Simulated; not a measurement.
# SnS2/SnS2 (1T bilayer): band gap by G0W0 on LDA, part 2 of 2

Wanted: the fundamental gap of SnS2/SnS2 (1T bilayer) with a many-body correction, and what it costs.

LDA, then G0W0 on it, plane waves, PAW. Known limits of the many-body steps: not at the basis limit; coarse mesh for a sheet; no spin-orbit coupling.

So far. Step 2 (Bands along the symmetry lines): The gap is indirect, with the least direct gap 0.24 eV higher. Step 3 (One-shot GW): The gap on the mesh goes from 1.18 eV to 2.33 eV, a correction of +1.15 eV. Between the two edge states, bare exchange in place of the xc potential would open the gap by 6.02 eV, and correlation takes back 4.88 eV.

## 3. One-shot GW (continued)

Level of this step: G0W0 on LDA, plane waves, PAW; PAW set soft_1.

Limits: finite bands, cutoff and mesh; coarse mesh for a sheet; no spin-orbit coupling. v1 is the top filled band, c1 the lowest empty one. The levels before and after the correction (eV, zero at the valence-band top of each column):

```
           conduction bottom  valence top
Kohn-Sham               1.18         0.00
     G0W0               2.33         0.00
```

```
                    level  occupation  energy (eV)
Kohn-Sham  (0 0.167 0) v2           2       -0.128
Kohn-Sham  (0 0.167 0) v1           2        0.000
Kohn-Sham  (0 0.167 0) c1           0        2.888
Kohn-Sham  (0 0.167 0) c2           0        2.969
Kohn-Sham   (0 -0.5 0) v2           2       -0.276
Kohn-Sham   (0 -0.5 0) v1           2       -0.238
Kohn-Sham   (0 -0.5 0) c1           0        1.182
Kohn-Sham   (0 -0.5 0) c2           0        1.645
     G0W0  (0 0.167 0) v2           2       -0.140
     G0W0  (0 0.167 0) v1           2        0.000
     G0W0  (0 0.167 0) c1           0        4.156
     G0W0  (0 0.167 0) c2           0        4.246
     G0W0   (0 -0.5 0) v2           2       -0.380
     G0W0   (0 -0.5 0) v1           2       -0.269
     G0W0   (0 -0.5 0) c1           0        2.327
     G0W0   (0 -0.5 0) c2           0        2.833
```

How the two edges are built up, in eV (the quasiparticle level is the starting level plus Σx plus Σc less Vxc):

```
 run               edge  start      Σx     Σc     Vxc     Z     QP
G0W0        valence top  -6.85  -18.35   1.81  -16.20  0.74  -7.19
G0W0  conduction bottom  -5.67  -10.42  -3.07  -14.30  0.77  -4.86
```

## 4. Spin-orbit coupling

Spin-orbit coupling can split or shift the edges; a non-collinear run measures by how much.

This step: DFT, LDA with spin-orbit coupling, plane waves, PAW; PAW set soft_1.

The input, input.yaml:

```yaml
crystal:
  lattice:
    - [3.6253644317, 0.0, 0.0]
    - [-1.8126822159, 3.1396576958, 0.0]
    - [0.0, 0.0, 40.7]
  atoms:
    - { symbol: Sn, position: [0.0, 0.0, 0.4284781192] }
    - { symbol: S, position: [0.3333333333, 0.6666666667, 0.4644978427] }
    - { symbol: S, position: [0.6666666667, 0.3333333333, 0.3925396958] }
    - { symbol: Sn, position: [0.3333333333, 0.6666666667, 0.5715218808] }
    - { symbol: S, position: [0.6666666667, 0.3333333333, 0.6074603042] }
    - { symbol: S, position: [0.0, 0.0, 0.5355021573] }
  periodic: [true, true, false]
kpoints:
  mp_grid: { grid: [6, 6, 1] }
  band_path:
    path:
      - [0.0, 0.0, 0.0]
      - [0.5, 0.0, 0.0]
      - [0.3333333333, 0.3333333333, 0.0]
      - [0.15, 0.0, 0.0]
    npoints: 1
hamiltonian:
  xc: lda
  pseudopotentials: { kind: paw_fr, paw: { folder: soft_1 }, xc_functional: pbe }
scf:
  occupations: { method: fermi_dirac, width: 0.02 }
  n_extra_bands: 12
magnetization:
  noncollinear: true
  spin_orbit: true
output:
  eigenvalues: true
```

Launch:

```console
> dft run input.yaml --threads 4 --pin off --max-ram 17510MiB --backend cpu --events-out ev --progress --plain --runs-dir out
```

Numbers of over 12 decimals in the logs are rounded to 6 here.

The program printed:

```text
[...]
non-collinear run that drives no moment, with spin-orbit: no starting moment large enough to seed its density (crystal.atoms[].spin), no starting occupations that ask for one, no magnetisation constraint and no magnetic field, so the semilocal B_xc is pinned to zero
Crystal: 6 atoms, lattice volume = 463.264 Å³
Basis set: ecut = 420 eV, 8933 PW (Γ)
Bands: 64, of which v1, the nominal top of the filled ones, is band 52 counted from 1 (51 counted from 0)
Symmetry: 12 space group operations + 12 with time reversal
[...]
k-points: 7 of 36
Projection manifold: j_resolved (fully-relativistic pseudo-atomic orbitals)
[...]
SCF iter   1: F=—  HF=-15244.683085 eV  |F-HF|=—  |Δ(HF+E_count)|=         —  Δρ=2.07e-2  dr2=3.00e0  dr2_m=0.00e0 (ungated)  ethr=3.10e-3  |M|=0.00e0 ∫|m|=0.00e0 μB  |m|>n=0.0e0 m-floor=0.0e0 τ_xc=0.0e0  β_m=0.30  ⟨swp⟩=14.4  Hψ=1740  notcnv=0
[...]
spin=Noncollinear: Resta preconditioning applied to the charge; magnetization (m_x, m_y, m_z) channels mix plain (no charge-response kernel on spin).
SCF iter   2: F=—  HF=-15243.877770 eV  |F-HF|=—  |Δ(HF+E_count)|=   8.05e-1  Δρ=1.17e-2  dr2=6.89e-1  dr2_m=0.00e0 (ungated)  ethr=3.10e-3  |M|=0.00e0 ∫|m|=0.00e0 μB  |m|>n=0.0e0 m-floor=0.0e0 τ_xc=0.0e0  β_m=0.42  ⟨swp⟩=3.1  Hψ=408  notcnv=0  defer=52
[...]
SCF iter  12: F=-15243.680992 eV  HF=-15243.680992 eV  |F-HF|=5.21e-8  |Δ(HF+E_count)|=   9.90e-8  Δρ=1.71e-6  dr2=5.51e-8  dr2_m=0.00e0 (ungated)  ethr=1.92e-10  |M|=0.00e0 ∫|m|=0.00e0 μB  |m|>n=0.0e0 m-floor=0.0e0 τ_xc=0.0e0  ⟨swp⟩=18.1  Hψ=1428  notcnv=0
SCF 1 converged in 12 iterations: F = -15243.680992 eV  dr2 = 5.51e-8
[...]
SCF converged after 12 iterations
Magnetization: |M| = 0.0000 μB,  M = (+0.0000, +0.0000, +0.0000) μB
Absolute magnetization: 0.0000 μB (∫|m|)
  site 0: m = (+0.0000, +0.0000, +0.0000) μB, |m| = 0.0000 μB  (R = 1.05 Å)
  site 1: m = (+0.0000, +0.0000, +0.0000) μB, |m| = 0.0000 μB  (R = 1.05 Å)
  site 2: m = (+0.0000, +0.0000, +0.0000) μB, |m| = 0.0000 μB  (R = 1.05 Å)
  site 3: m = (+0.0000, +0.0000, +0.0000) μB, |m| = 0.0000 μB  (R = 1.05 Å)
  site 4: m = (+0.0000, +0.0000, +0.0000) μB, |m| = 0.0000 μB  (R = 1.05 Å)
  site 5: m = (+0.0000, +0.0000, +0.0000) μB, |m| = 0.0000 μB  (R = 1.05 Å)
Free energy (F): -15243.680992 eV
[...]
Internal energy: -15243.680992 eV  (E = F + TS)
E sigma→0 (E₀):  -15243.680992 eV
Fermi energy:    -6.247414 eV
[...]
--- Band table (eV; the first three rows and the last of 7) ---
  k-point 0: bands = [... 48 lower, -6.9814, -6.9814, -6.9342, -6.9342, -4.6770, -4.6770, -3.9891, -3.9891, ... 8 higher]
  k-point 1: bands = [... 48 lower, -6.9743, -6.9743, -6.8485, -6.8485, -3.9603, -3.9603, -3.8817, -3.8817, ... 8 higher]
  k-point 2: bands = [... 48 lower, -7.1170, -7.1170, -6.9878, -6.9878, -5.0554, -5.0554, -4.7507, -4.7507, ... 8 higher]
  k-point 6: bands = [... 48 lower, -7.6594, -7.6594, -7.4721, -7.4721, -4.2010, -4.2010, -4.1979, -4.1979, ... 8 higher]
```

The job ended after 32 s (4 threads of Arm Neoverse V1, shared host; peak memory 1.8 GiB; 2.1 min of CPU time).

Numbers from this step:

* gap: 1.183 eV
* valence top at: k = (0.150, 0.000, 0.000)
* conduction bottom at: M
* least direct gap: 1.413 eV
* cell height: 40.7 Å
* thickness between outer atoms: 8.747 Å
* ionisation potential (top face): 6.846 eV
* electron affinity (top face): 5.664 eV

The gap is that of LDA.

With spin-orbit coupling the LDA gap goes from 1.180 eV to 1.183 eV, a change of +0.003 eV, read at the same corners and edge points and on the mesh. Added to the G0W0 gap, 2.325 eV (2.327 eV on the mesh, less 0.002 eV for edges off it), it gives 2.328 eV.

## 5. What came out

```json
{
  "LDA gap": "1.18 eV, indirect",
  "G0W0 gap on the mesh": "2.33 eV, from k = (0.000, 0.167, 0.000) to k = (0.000, -0.500, 0.000)",
  "with the spin-orbit change": "2.33 eV",
  "GW settings": "6×6×1 mesh, 683 empty bands, screening to 75 eV, PAW set soft_1 files",
  "known limits": "not at the basis limit; coarse mesh for a sheet"
}
```

The correction moves the gap on the mesh from 1.18 eV to 2.33 eV (+1.15 eV): the valence edge shifts by −0.33 eV and the conduction edge by +0.81 eV on the run's own scale; in a sheet such absolute shifts are far from their band limit. Z is 0.74 and 0.77 at the edges, as usual for well-defined quasiparticles. The GW step took 10 min, about 86 times the 7.2 s of the LDA step. The run is at finite bands, cutoff and mesh; with a second rung (302 bands and 41 eV gave 2.30 eV, 709 bands and 75 eV 2.33 eV), a line in one over the bands estimates the limit at 2.35 eV on this mesh. The mesh in the plane is coarse for a sheet; gap and any exciton binding can still move on denser ones.

[Paths, hosts, dates, memory and timing lines, banners, echoed tables and standing remarks are left out of the program output.]

[Logs are printed without paths, hosts, clocks, repeated set-up lines and the standing remarks that a program may print on its own settings, such as how far it seeks lower states.]

[Runs of the session that timed out or met a known fault of the program may be left out.]

[Cells called generated may have been cut or substituted from an entry of the Crystallography Open Database or the Materials Project.]

[Hosts, paths, dates, database ids (printed as entryN), source tags and the programs' standing remarks are cut or masked in the printed files.]
